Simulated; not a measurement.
## Finding the fault: random alloy of the diamond Si-C (dilute carbon) line, x = 0.0312 (64 atoms)

Program: an electronic-structure code. The cell: 62 Si and 2 C.

Input file input.yaml:

```yaml
crystal:
  lattice:
    - [10.82026, 0.0, 0.0]
    - [0.0, 10.82026, 0.0]
    - [0.0, 0.0, 10.82026]
  atoms:
    - { symbol: Si, position: [0.003, 0.99887, 0.99902] }
    - { symbol: Si, position: [0.12302, 0.1266, 0.12075] }
    - { symbol: Si, position: [0.00323, 0.24859, 0.25059] }
    - { symbol: Si, position: [0.12454, 0.3777, 0.37119] }
    - { symbol: Si, position: [0.2494, 0.99929, 0.2521] }
    - { symbol: Si, position: [0.37297, 0.12468, 0.37338] }
    - { symbol: Si, position: [0.25008, 0.25108, 0.99797] }
    - { symbol: Si, position: [0.37712, 0.37667, 0.12593] }
    - { symbol: Si, position: [0.00167, 0.99874, 0.49977] }
    - { symbol: Si, position: [0.12327, 0.1245, 0.62598] }
    - { symbol: Si, position: [0.99872, 0.24927, 0.74873] }
    - { symbol: Si, position: [0.12344, 0.37376, 0.87498] }
    - { symbol: Si, position: [0.24793, 0.00043, 0.75307] }
    - { symbol: Si, position: [0.37637, 0.12465, 0.87336] }
    - { symbol: Si, position: [0.24862, 0.25313, 0.50009] }
    - { symbol: Si, position: [0.37382, 0.37535, 0.62888] }
    - { symbol: Si, position: [0.00022, 0.50114, 0.00055] }
    - { symbol: Si, position: [0.12435, 0.62289, 0.12435] }
    [... 40 atom lines left out ...]
    - { symbol: Si, position: [0.50008, 0.74958, 0.75246] }
    - { symbol: Si, position: [0.62447, 0.87626, 0.87441] }
    - { symbol: Si, position: [0.74765, 0.50058, 0.75093] }
    - { symbol: Si, position: [0.87739, 0.6248, 0.87386] }
    - { symbol: Si, position: [0.75104, 0.75044, 0.50052] }
    - { symbol: Si, position: [0.87486, 0.87714, 0.62568] }
kpoints:
  mp_grid: { grid: [1, 1, 1] }
hamiltonian:
  xc: scan0x
scf:
  occupations: { method: fixed }
  max_iter: 50
output:
  forces: true
```

On the command line:

```bash
> dft run input.yaml --threads 4 --pin off --max-ram 8192MiB --backend cpu --events-out ev --progress --plain --runs-dir out
```

Output:

```text
Error: YAML parse error: error: line 74 column 7: hamiltonian.xc: unknown variant `scan0x`, expected one of `lda`, `lda-pw`, `pw92`, `pbe`, `pbesol`, `rpbe`, `revpbe`, `blyp`, `pbe0`, `revpbe0`, `b3lyp`, `b3lyp5`, `hse06`, `wpbeh`, `hiss`, `lc_wpbe`, `cam_b3lyp`, `hf`, `r2scan`, `r2scanh`, `r2scan0`, `r2scan50`
  --> <input>:74:7
   |
72 |   mp_grid: { grid: [1, 1, 1] }
73 | hamiltonian:
74 |   xc: scan0x
   |       ^ hamiltonian.xc: unknown variant `scan0x`, expected one of `lda`, `lda-pw`, `pw92`, `pbe`, `pbesol`, `rpbe`, `revpbe`, `blyp`, `pbe0`, `revpbe0`, `b3lyp`, `b3lyp5`, `hse06`, `wpbeh`, `hiss`, `lc_wpbe`, `cam_b3lyp`, `hf`, `r2scan`, `r2scanh`, `r2scan0`, `r2scan50`
75 | scf:
76 |   occupations: { method: fixed }
   |
```

Run time: 0.02 s. Hardware: 4 threads of Intel Xeon 6975P-C (Granite Rapids), shared host; peak memory 0.029 GiB.

**Question.** What is wrong with this input, and how is it mended?

An unknown functional: hamiltonian.xc = "scan0x".

The fix is to type the functional by a name that the program lists.

The program refused it before any cycle.

[Logs are printed without paths, hosts, clocks, repeated set-up lines and the standing remarks that a program may print on its own settings, such as how far it seeks lower states.]

[Hosts, paths, dates, database ids (printed as entryN), source tags and the programs' standing remarks are cut or masked in the printed files.]
